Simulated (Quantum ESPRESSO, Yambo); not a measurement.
Planning a run of Yambo 5.3.0 on SnS2 (1T monolayer). The input:

```
HF_and_locXC
gw0
dyson
ppa
em1d
rim_cut
rim_w
RandQpts= 3000000
RandGvec= 100 RL
CUTGeo= "slab z"
RandGvecW= 9 RL
EXXRLvcs= 84 Ry
VXCRLvcs= 336 Ry
Chimod= "HARTREE"
% BndsRnXp
 1 | 100 |
%
NGsBlkXp= 8 Ry
% LongDrXp
 1 | 1 | 0 |
%
% GbndRnge
 1 | 100 |
%
DysSolver= "n"
ExtendOut
PPAPntXp= 27.21138 eV
% QPkrange
 1 | 7 | 10 | 22 |
%
GfnQPdb= "E < ./gw3_fix/ndb.QP"
```

```sh
OMP_NUM_THREADS=1 mpirun -n 4 yambo -F gw4.in -J gw4,gw1_W -C gw4 > gw4.log
```

The stored states that it reads are on a 6×6×1 mesh. The cell holds 3 atoms: 1 Sn and 2 S. Its edges and angles: a = 3.705 Å, b = 3.705 Å, c = 15.000 Å, α = 90.0°, β = 90.0°, γ = 120.0°. Vacuum lies along c.

Q: Estimate wall time and host memory on 4 MPI ranks of Arm Neoverse V1, shared host.

It took 14 min; on shared hardware allow 7 min to 28 min. Peak host memory was 3.5 GiB.

The screening grows as filled bands × empty bands × pairs of k points, times the square of the screening basis for the matrix.

[Paths, hosts, dates, memory and timing lines, banners, echoed tables and standing remarks are left out of the program output.]

[Logs are printed without paths, hosts, clocks, repeated set-up lines and the standing remarks that a program may print on its own settings, such as how far it seeks lower states.]

[Runs of the session that timed out or met a known fault of the program may be left out.]

[Hosts, paths, dates, database ids (printed as entryN), source tags and the programs' standing remarks are cut or masked in the printed files.]

[This study's Quantum ESPRESSO runs used version 7.5.]
